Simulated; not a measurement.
## The Zr2CO2 MXene monolayer under a gate

Wanted: Fermi level and gate voltage of the Zr2CO2 MXene monolayer as it is charged.

Calculated with an electronic-structure code; plane-wave DFT, PBE-D3(BJ), built-in PAW, in the first sound run; inputs show where later runs differ.

## Step 1: Starting point

The cell holds 5 atoms: 2 O, 2 Zr and 1 C. Its edges and angles: a = 3.289 Å, b = 3.289 Å, c = 40.953 Å, α = 90.0°, β = 90.0°, γ = 120.0°. Vacuum lies along c.

As a file:

```cif
data_structure
_symmetry_space_group_name_H-M 'P 1'
_symmetry_Int_Tables_number 1
_cell_length_a 3.2890
_cell_length_b 3.2890
_cell_length_c 40.9529
_cell_angle_alpha 90.000
_cell_angle_beta 90.000
_cell_angle_gamma 120.000
_cell_volume 383.66
loop_
_atom_site_label
_atom_site_type_symbol
_atom_site_fract_x
_atom_site_fract_y
_atom_site_fract_z
_atom_site_occupancy
O1 O 0.33333 0.66667 0.43953 1
Zr2 Zr 0.66667 0.33333 0.46831 1
C3 C 0.00000 0.00000 0.50000 1
Zr4 Zr 0.33333 0.66667 0.53169 1
O5 O 0.66667 0.33333 0.56047 1
```

## Step 2: Relaxing the slab

The starting cell is a guess, so the in-plane lattice and the atoms are relaxed first, with the slab cut off from its images along the normal.

Input file input.yaml:

```yaml
crystal:
  lattice:
    - [3.289, 0.0, 0.0]
    - [-1.6445, 2.848357553, 0.0]
    - [0.0, 0.0, 40.9529467957]
  atoms:
    - { symbol: O, position: [0.3333333333, 0.6666666667, 0.4395288107] }
    - { symbol: Zr, position: [0.6666666667, 0.3333333333, 0.4683111504] }
    - { symbol: C, position: [0.0, 0.0, 0.5] }
    - { symbol: Zr, position: [0.3333333333, 0.6666666667, 0.5316888496] }
    - { symbol: O, position: [0.6666666667, 0.3333333333, 0.5604711893] }
  periodic: [true, true, false]
kpoints:
  mp_grid: { grid: [12, 12, 1] }
hamiltonian:
  xc: pbe
  dispersion: d3bj
scf:
  occupations: { method: fermi_dirac, width: 0.05 }
  convergence: { dr2_threshold: 1.0e-09 }
relax:
  f_tol: 0.004
  max_steps: 90
  cell: {}
output:
  write_potential: true
  write_density: true
  volumetric_format: npy
```

On the command line:

```
> dft run input.yaml --threads 4 --pin off --max-ram 16384MiB --backend cpu --events-out ev --progress --plain --runs-dir out
```

Numbers of over 12 decimals in the logs are rounded to 6 here.

Output:

```text
Warning: relax.cell: scf.convergence.dr2_threshold = 1e-9 eV is looser than the 2.23622978781e-10 eV advised for a relaxation that steers and ends on the stress (1e-10 eV for each atom of the cell: 5, times the square of relax.cell.stress_2d_tol = 0.05 N/m over 15.0 Å (the atoms' height at the walk's start and 5 Å past either face), 3.344e-2 GPa, over a crystal's default 0.05). What an SCF threshold leaves in a stress goes as its square root, and in the free energy as the threshold itself, and one threshold admits the most on a small cell: [figures from the program's tests cut] Set scf.convergence.dr2_threshold to 2.23622978781e-10 eV or tighter. [rest of the remark cut]
Engine: dft, x86_64-unknown-linux-gnu
Pseudopotentials: kind: paw
Pseudopotential: O, paw, valence charge 6, recommended cutoff 420 eV (normal), O.paw
Pseudopotential: Zr, paw, valence charge 12, recommended cutoff 420 eV (normal), Zr.paw
Pseudopotential: C, paw, valence charge 4, recommended cutoff 420 eV (normal), C.paw
Functional definition: PBE
  parameter kappa = 0.804
  parameter beta = 0.066725
  exchange = pbe_x(kappa = kappa, mu = beta*pi^2/3)
  correlation = pbe_c(beta = beta)
Crystal: 5 atoms, lattice volume = 383.657 Å³
Basis set: ecut = 420 eV, 7625 PW (Γ), exchange–correlation on 48×48×576 points (8 copies of the dense FFT grid, shifted against one another)
Bands: 25, of which v1, the nominal top of the filled ones, is band 20 counted from 1 (19 counted from 0)
Symmetry: 12 space group operations
Space group: P-3m1 (ITA 164), of the structure as read, at distance tolerance 7.3e-5 Å
k-points: 19 of 144
Non-local potential: O, projectors of the file, l = 0: 2, l = 1: 2, l = 2: 1
Non-local potential: Zr, projectors of the file, l = 0: 3, l = 1: 2, l = 2: 2, l = 3: 2
Non-local potential: C, projectors of the file, l = 0: 2, l = 1: 2, l = 2: 1
PAW form: soft (Blöchl's): semilocal exchange-correlation on the pseudo side does not see the compensation charge
PAW one-centre angular grid: O, 110 points (default); XC on 64 Gauss nodes
PAW one-centre angular grid: Zr, 590 points (default); XC on 64 Gauss nodes
PAW one-centre angular grid: C, 110 points (default); XC on 64 Gauss nodes
Initial density: superposition of atomic densities (neutral atoms: chi_scale 0, normalization atom), corrected by the library's trained network
Initial wavefunctions: pseudopotential atomic-orbital guess
Functional: x = pbe(κ = 0.804, μ = 0.219515), c = pbe(β = 0.066725)
SCF iter   1: F=—  HF=-9759.728687 eV  |F-HF|=—  |Δ(HF+E_count)|=         —  Δρ=2.13e-3  dr2=2.29e-2  ethr=1.77e-3  ⟨swp⟩=11.1  Hψ=3379  notcnv=0
preconditioner: auto → Resta (q_TF=auto, 1.872 Å⁻¹)  ε∞=2.1  [insulator: Δε(μ)=0.760 eV  Ē_g=8.987 eV  σ=0.050 eV  W_gap=1.00  n_scr=24 (ndim 8)  ℏωp=9.3 eV  f_vac=0.805  D(μ)=0.00/eV (n_scr^D=0)  ε∞_Penn≈2.1  vacuum switching on, ρ_ref=5.9e-3 e/Å³]
SCF iter   2: F=—  HF=-9759.725421 eV  |F-HF|=—  |Δ(HF+E_count)|=   3.27e-3  Δρ=1.48e-3  dr2=9.15e-3  ethr=5.72e-5  ⟨swp⟩=3.2  Hψ=1238  notcnv=0  defer=10
SCF iter   3: F=—  HF=-9759.724695 eV  |F-HF|=—  |Δ(HF+E_count)|=   7.26e-4  Δρ=7.95e-4  dr2=3.37e-3  ethr=2.29e-5  ⟨swp⟩=2.9  Hψ=853  notcnv=0  defer=10
SCF iter   4: F=—  HF=-9759.724774 eV  |F-HF|=—  |Δ(HF+E_count)|=   7.81e-5  Δρ=3.32e-4  dr2=4.66e-4  ethr=8.42e-6  ⟨swp⟩=2.6  Hψ=726  notcnv=0  defer=10
SCF iter   5: F=—  HF=-9759.725113 eV  |F-HF|=—  |Δ(HF+E_count)|=   3.39e-4  Δρ=1.09e-4  dr2=4.43e-5  ethr=1.17e-6  ⟨swp⟩=2.9  Hψ=920  notcnv=0  defer=10
SCF iter   6: F=—  HF=-9759.725315 eV  |F-HF|=—  |Δ(HF+E_count)|=   2.03e-4  Δρ=3.05e-5  dr2=4.32e-6  ethr=1.11e-7  ⟨swp⟩=3.3  Hψ=944  notcnv=0  defer=10
SCF iter   7: F=—  HF=-9759.725320 eV  |F-HF|=—  |Δ(HF+E_count)|=   4.28e-6  Δρ=5.29e-6  dr2=1.25e-7  ethr=1.08e-8  ⟨swp⟩=3.4  Hψ=966  notcnv=0  defer=10
SCF iter   8: F=—  HF=-9759.725314 eV  |F-HF|=—  |Δ(HF+E_count)|=   5.43e-6  Δρ=1.21e-6  dr2=6.95e-9  ethr=3.12e-10  ⟨swp⟩=3.5  Hψ=1068  notcnv=0  defer=10
SCF iter   9: F=-9759.725314 eV  HF=-9759.725314 eV  |F-HF|=1.46e-11  |Δ(HF+E_count)|=  1.36e-10  Δρ=1.62e-7  dr2=1.05e-10  ethr=2.50e-12  ⟨swp⟩=13.8  Hψ=4400  notcnv=0
SCF 1 converged in 9 iterations: F = -9759.725314 eV  dr2 = 1.05e-10
  greatest PAW one-centre occupation: 0.995 electrons in one spin orbital (limit 2), on the Zr atom at site 3 (counted from 0), in its partial waves of l = 0
relax step   1: F+E_penalty+E_count = -9759.72531409 eV  Δ(F+E_penalty+E_count) = +0.000e0 eV  max|allowed force component| = 4.909e0 eV/Å  Δτ_max = 0.0000 Å  P = -4.155 N/m  Ω = 383.657 Å³  fix = [c, alpha, beta]  reactions: c -0.000 N/m  (9 SCF iters, accepted)
Crystal: 5 atoms, lattice volume = 383.815 Å³
Initial density: handed on by an earlier stage of this run
Initial wavefunctions: those handed on with the density
iter 1 solved again at ethr=1.96e-3 eV; its pass at ethr=3.10e-3 eV (dr2=7.84e-1 eV) is discarded
SCF iter   1: F=—  HF=-9760.748967 eV  |F-HF|=—  |Δ(HF+E_count)|=         —  Δρ=1.31e-2  dr2=7.90e-1  ethr=1.96e-3  ⟨swp⟩=1.2  Hψ=4451  notcnv=0
preconditioner: auto → Resta (q_TF=auto, 1.872 Å⁻¹)  ε∞=1.9  [insulator: Δε(μ)=0.692 eV  Ē_g=9.571 eV  σ=0.050 eV  W_gap=1.00  n_scr=24 (ndim 8)  ℏωp=9.3 eV  f_vac=0.800  D(μ)=0.00/eV (n_scr^D=0)  ε∞_Penn≈1.9  vacuum switching on, ρ_ref=6.6e-3 e/Å³]
SCF iter   2: F=—  HF=-9760.513833 eV  |F-HF|=—  |Δ(HF+E_count)|=   2.35e-1  Δρ=4.98e-3  dr2=1.46e-1  ethr=1.96e-3  ⟨swp⟩=3.3  Hψ=948  notcnv=0
SCF iter   3: F=—  HF=-9760.500989 eV  |F-HF|=—  |Δ(HF+E_count)|=   1.28e-2  Δρ=4.55e-3  dr2=9.05e-2  ethr=3.64e-4  ⟨swp⟩=4.6  Hψ=1165  notcnv=0  defer=1
SCF iter   4: F=—  HF=-9760.485647 eV  |F-HF|=—  |Δ(HF+E_count)|=   1.53e-2  Δρ=1.19e-3  dr2=3.96e-3  ethr=2.26e-4  ⟨swp⟩=2.9  Hψ=941  notcnv=0
SCF iter   5: F=—  HF=-9760.486636 eV  |F-HF|=—  |Δ(HF+E_count)|=   9.90e-4  Δρ=7.30e-4  dr2=2.14e-3  ethr=9.90e-6  ⟨swp⟩=3.4  Hψ=1151  notcnv=0
SCF iter   6: F=—  HF=-9760.486344 eV  |F-HF|=—  |Δ(HF+E_count)|=   2.92e-4  Δρ=2.26e-4  dr2=1.18e-4  ethr=5.35e-6  ⟨swp⟩=2.7  Hψ=764  notcnv=0
SCF iter   7: F=—  HF=-9760.486344 eV  |F-HF|=—  |Δ(HF+E_count)|=   8.58e-7  Δρ=1.17e-4  dr2=4.84e-5  ethr=2.94e-7  ⟨swp⟩=3.2  Hψ=1078  notcnv=0
SCF iter   8: F=—  HF=-9760.486375 eV  |F-HF|=—  |Δ(HF+E_count)|=   3.14e-5  Δρ=4.13e-5  dr2=4.94e-6  ethr=1.21e-7  ⟨swp⟩=3.0  Hψ=893  notcnv=0
SCF iter   9: F=—  HF=-9760.486372 eV  |F-HF|=—  |Δ(HF+E_count)|=   2.91e-6  Δρ=1.25e-5  dr2=5.73e-7  ethr=1.23e-8  ⟨swp⟩=2.6  Hψ=930  notcnv=0
SCF iter  10: F=—  HF=-9760.486368 eV  |F-HF|=—  |Δ(HF+E_count)|=   4.35e-6  Δρ=6.05e-7  dr2=1.57e-9  ethr=1.43e-9  ⟨swp⟩=3.4  Hψ=934  notcnv=0
[...]
SCF iter   3: F=—  HF=-9760.606297 eV  |F-HF|=—  |Δ(HF+E_count)|=   8.84e-3  Δρ=2.92e-3  dr2=3.41e-2  ethr=2.15e-4  ⟨swp⟩=3.0  Hψ=1097  notcnv=0  defer=2
SCF iter   4: F=—  HF=-9760.602011 eV  |F-HF|=—  |Δ(HF+E_count)|=   4.29e-3  Δρ=6.36e-4  dr2=8.75e-4  ethr=8.53e-5  ⟨swp⟩=2.6  Hψ=813  notcnv=0  defer=2
SCF iter   5: F=—  HF=-9760.602258 eV  |F-HF|=—  |Δ(HF+E_count)|=   2.47e-4  Δρ=2.87e-4  dr2=4.04e-4  ethr=2.19e-6  ⟨swp⟩=3.3  Hψ=1070  notcnv=0  defer=2
SCF iter   6: F=—  HF=-9760.602182 eV  |F-HF|=—  |Δ(HF+E_count)|=   7.69e-5  Δρ=9.37e-5  dr2=1.80e-5  ethr=1.01e-6  ⟨swp⟩=2.8  Hψ=797  notcnv=0  defer=2
SCF iter   7: F=—  HF=-9760.602220 eV  |F-HF|=—  |Δ(HF+E_count)|=   3.88e-5  Δρ=2.05e-5  dr2=1.38e-6  ethr=4.49e-8  ⟨swp⟩=3.3  Hψ=1022  notcnv=0  defer=2
SCF iter   8: F=—  HF=-9760.602212 eV  |F-HF|=—  |Δ(HF+E_count)|=   8.01e-6  Δρ=3.40e-6  dr2=3.39e-8  ethr=3.44e-9  ⟨swp⟩=3.6  Hψ=1058  notcnv=0  defer=2
SCF iter   9: F=—  HF=-9760.602212 eV  |F-HF|=—  |Δ(HF+E_count)|=   4.77e-8  Δρ=9.52e-7  dr2=1.67e-9  ethr=8.47e-11  ⟨swp⟩=3.3  Hψ=1011  notcnv=0  defer=2
SCF iter  10: F=-9760.602212 eV  HF=-9760.602212 eV  |F-HF|=1.00e-10  |Δ(HF+E_count)|=   1.93e-9  Δρ=1.23e-7  dr2=6.71e-11  ethr=2.50e-12  ⟨swp⟩=12.0  Hψ=3847  notcnv=0
SCF 3 converged in 10 iterations: F = -9760.602212 eV  dr2 = 6.71e-11
relax step   3: F+E_penalty+E_count = -9760.60221235 eV  Δ(F+E_penalty+E_count) = -1.158e-1 eV  max|allowed force component| = 3.846e-1 eV/Å  Δτ_max = 0.1440 Å  P = -4.353 N/m  Ω = 397.671 Å³  energy of the carried Pulay correction = -6.430e-3 eV  fix = [c, alpha, beta]  reactions: c -0.000 N/m  (10 SCF iters, accepted)
[...]
relax step   4: F+E_penalty+E_count = -9760.69357709 eV  Δ(F+E_penalty+E_count) = -9.136e-2 eV  max|allowed force component| = 1.160e-1 eV/Å  Δτ_max = 0.0965 Å  P = +0.174 N/m  Ω = 383.231 Å³  energy of the carried Pulay correction = +1.991e-4 eV  fix = [c, alpha, beta]  reactions: c +0.000 N/m  (9 SCF iters, accepted)
[...]
relax step   5: F+E_penalty+E_count = -9760.69415701 eV  Δ(F+E_penalty+E_count) = -5.799e-4 eV  max|allowed force component| = 2.840e-3 eV/Å  Δτ_max = 0.0069 Å  P = +0.066 N/m  Ω = 383.953 Å³  energy of the carried Pulay correction = -1.379e-4 eV  fix = [c, alpha, beta]  reactions: c +0.000 N/m  (8 SCF iters, accepted)
[...]
relax step   6: F+E_penalty+E_count = -9760.69409082 eV  Δ(F+E_penalty+E_count) = +6.620e-5 eV  max|allowed force component| = 6.618e-4 eV/Å  Δτ_max = 0.0008 Å  P = +0.000 N/m  Ω = 384.116 Å³  energy of the carried Pulay correction = -2.140e-4 eV  fix = [c, alpha, beta]  reactions: c +0.000 N/m  (6 SCF iters, accepted)
Initial wavefunctions: pseudopotential atomic-orbital guess (no wavefunctions were taken with the density)
iter 1 solved again at ethr=3.33e-8 eV; its pass at ethr=3.10e-3 eV (dr2=1.33e-5 eV) is discarded
SCF iter   1: F=—  HF=-9760.694152 eV  |F-HF|=—  |Δ(HF+E_count)|=         —  Δρ=1.02e-5  dr2=1.46e-8  ethr=3.33e-8  ⟨swp⟩=7.7  Hψ=5959  notcnv=0
preconditioner: auto → Resta (q_TF=auto, 1.871 Å⁻¹)  ε∞=1.9  [insulator: Δε(μ)=0.950 eV  Ē_g=9.550 eV  σ=0.050 eV  W_gap=1.00  n_scr=24 (ndim 8)  ℏωp=9.3 eV  f_vac=0.810  D(μ)=0.00/eV (n_scr^D=0)  ε∞_Penn≈1.9  vacuum switching on, ρ_ref=6.6e-3 e/Å³]
SCF iter   2: F=—  HF=-9760.694260 eV  |F-HF|=—  |Δ(HF+E_count)|=   1.08e-4  Δρ=5.06e-6  dr2=4.03e-9  ethr=3.64e-11  ⟨swp⟩=4.7  Hψ=1483  notcnv=0
SCF iter   3: F=—  HF=-9760.694317 eV  |F-HF|=—  |Δ(HF+E_count)|=   5.70e-5  Δρ=1.25e-6  dr2=3.25e-9  ethr=1.01e-11  ⟨swp⟩=4.3  Hψ=1035  notcnv=0
SCF iter   4: F=-9760.694323 eV  HF=-9760.694322 eV  |F-HF|=2.85e-7  |Δ(HF+E_count)|=   5.44e-6  Δρ=2.37e-7  dr2=1.70e-10  ethr=2.50e-12  ⟨swp⟩=15.5  Hψ=4605  notcnv=0
SCF 7 converged in 4 iterations: F = -9760.694323 eV  dr2 = 1.70e-10
relax step   7: F+E_penalty+E_count = -9760.69432275 eV  Δ(F+E_penalty+E_count) = -2.319e-4 eV  max|allowed force component| = 7.004e-4 eV/Å  Δτ_max = 0.0000 Å  P = +0.012 N/m  Ω = 384.116 Å³  fix = [c, alpha, beta]  reactions: c +0.000 N/m  stress off target by 1.20e-2 N/m on what of the cell is left free  SCF on the basis re-selected at this cell (its energy is not comparable with the rows above)  (4 SCF iters)
basis re-selected at this cell: Δ(F+E_penalty+E_count) = -2.319e-4 eV, ΔP = +0.012 N/m vs the last step (what re-selecting the basis moved, of the pressure what is left beyond the Pulay correction that the steps carried, after the strain that the cell walked since its last selection, with what the two solves' SCF thresholds leave and, on support functions, any second-order correction that the steps lacked; it is no m [...]
WARN: The output density's exchange-correlation potential varies sharply where the density is thin. Do not read a vacuum level from v_tot or v_xc, or from such a field of the output density. On a cell that repeats whose density bears no net charge and no dipole along the vacuum's axis use v_es (v_loc + v_h of the components); under efield.dipole_correction with no amplitude use v_es + v_field, which holds any externa [...]
SCF converged after 4 iterations
Free energy (F): -9760.694323 eV
Harris-Foulkes:  -9760.694322 eV  (|F-HF|=2.85e-7)
Internal energy: -9760.694319 eV  (E = F + TS)
E sigma→0 (E₀):  -9760.694321 eV
Entropy (-TS):   -0.000004 eV (-0.001 meV/atom)
Fermi energy:    -4.929073 eV
--- Per-component energies (eV) ---
  E_band       = -884.289460
  E_kinetic    = 1108.997879
  E_local      = -129180.283129  (includes V_loc(G=0)·N_el)
  E_nonlocal   = 275.555925
  E_hartree    = 63890.437976
  E_xc         = -522.611369
  E_vxc        = -634.398187  (∫ρ·V_xc dr)
  E_paw        = -6320.558620  (= ΣΔE_a)
  E_vpaw       = -235.043779  (= ΣTr[D̂ρ^β])
  E_aug_tail   = 0.004967  (compensation charges beyond the density's cutoff)
  E_ewald      = 60988.814850
  E_disp       = -1.052798  (pairwise vdW)
  E_smearing   = -0.000004  (= −TS)
  E_closure    = 0.000000  (closes the sum)
  Σ components = -9760.694323   (vs F -9760.694323, Δ=0.00e0)
--- Forces (eV/Å), atoms counted from 1 ---
  atom   1  O     -0.00000000     0.00000000    -0.00007503
  atom   2  Zr     0.00000000     0.00000000    -0.00070038
  atom   3  C     -0.00000000     0.00000000     0.00000000
  atom   4  Zr    -0.00000000    -0.00000000     0.00070038
  atom   5  O      0.00000000    -0.00000000     0.00007503
  max |Σ_I F_I| component: 2.31e-18 eV/Å
--- 2D stress c σ (N/m, compression-positive) ---
        0.012025       0.000000      -0.000000
        0.000000       0.012025       0.000000
       -0.000000       0.000000       0.000000
  P = ½ c Tr σ = 0.0120 N/m
--- Band table (eV; the first three rows and the last of 19) ---
  k-point 0: bands = [... 16 lower, -9.5416, -6.5698, -5.3792, -5.3792, -3.5129, -3.5129, -3.0907, -2.0911, ... 1 higher]
  k-point 1: bands = [... 16 lower, -9.4290, -6.4448, -5.9210, -5.6368, -3.5233, -3.1921, -2.9866, -2.0514, ... 1 higher]
  k-point 2: bands = [... 16 lower, -9.1912, -6.9147, -6.2855, -6.0677, -3.8435, -2.6631, -2.5442, -1.7993, ... 1 higher]
  k-point 18: bands = [... 16 lower, -9.0088, -7.6591, -7.6332, -7.6332, -3.2063, -2.2778, -2.2778, -1.4564, ... 1 higher]
  the weakly bound empty levels are not read free of the cell's end (no_gap_told)
--- Relaxed structure (6 steps of the walk, 6 accepted, 1 SCFs on fresh bases) ---
  F+E_penalty+E_count = -9760.69432275 eV   max|allowed force component| = 7.004e-4 eV/Å   (the final SCF, on the basis selected at the relaxed cell)
  cell:  # Å, volume = 384.1156 Å³
    - [3.290963, 0.0, 0]
    - [-1.645482, 2.850058, 0]
    - [0, 0, 40.9529467957]
  atoms:
    - { symbol: O, position: [0.333333, 0.666667, 0.443375] }
    - { symbol: Zr, position: [0.666667, 0.333333, 0.465950] }
    - { symbol: C, position: [0, 0, 0.5] }
    - { symbol: Zr, position: [0.333333, 0.666667, 0.534050] }
    - { symbol: O, position: [0.666667, 0.333333, 0.556625] }
```

Elapsed: 18 s, on 4 threads of AMD EPYC 7R13 (Zen 3), shared host; peak memory 0.9 GiB.

Relaxation path:

```
step  energy less that of the first step (eV)  largest force component (eV/Å)  volume (Å³)
   1                                   0.0000                          4.9089       383.66
   2                                  -0.7611                          2.2770       383.81
   3                                  -0.8769                          0.3846       397.67
   4                                  -0.9683                          0.1160       383.23
   5                                  -0.9688                          0.0028       383.95
   6                                  -0.9688                          0.0007       384.12
  7*                                  -0.9690                          0.0007       384.12
```

Relaxation steps marked * repeat the geometry before them on a plane-wave basis chosen anew for their cell, so energy and pressure can jump there.

Forces are held to the 12 operations that the run works with; a distortion that breaks them can't arise in this run.

```csv
cell as run,before,after,change
a (Å),3.289,3.291,+0.1 %
b (Å),3.289,3.291,+0.1 %
```

The atoms that moved most (Å, along periodic axes as changes of fractional coordinates times the final cell, across vacuum about the mean position):

```
atom     dx     dy      dz  length
  O5  0.000  0.000  -0.157   0.157
  O1  0.000  0.000   0.157   0.157
 Zr4  0.000  0.000   0.097   0.097
 Zr2  0.000  0.000  -0.097   0.097
```

Final coordinates:

```xyz
5
Lattice="3.2910 0.0000 0.0000 -1.6455 2.8501 0.0000 0.0000 0.0000 40.9529" Properties=species:S:1:pos:R:3
O     0.0000    1.9000   18.1575
Zr    1.6455    0.9500   19.0820
C     0.0000    0.0000   20.4765
Zr    0.0000    1.9000   21.8709
O     1.6455    0.9500   22.7955
```

The lattice constant a goes from 3.289 to 3.291 Å.

(Continued in part 2 of 3.)

[Logs are printed without paths, hosts, clocks, repeated set-up lines and the standing remarks that a program may print on its own settings, such as how far it seeks lower states.]

[Hosts, paths, dates, database ids (printed as entryN), source tags and the programs' standing remarks are cut or masked in the printed files.]

[Maps of the electrostatic potential energy from the program leave out the sawtooth potential of an applied field or a dipole correction, so their vacuum need not be flat; planar profiles and work functions include it.]
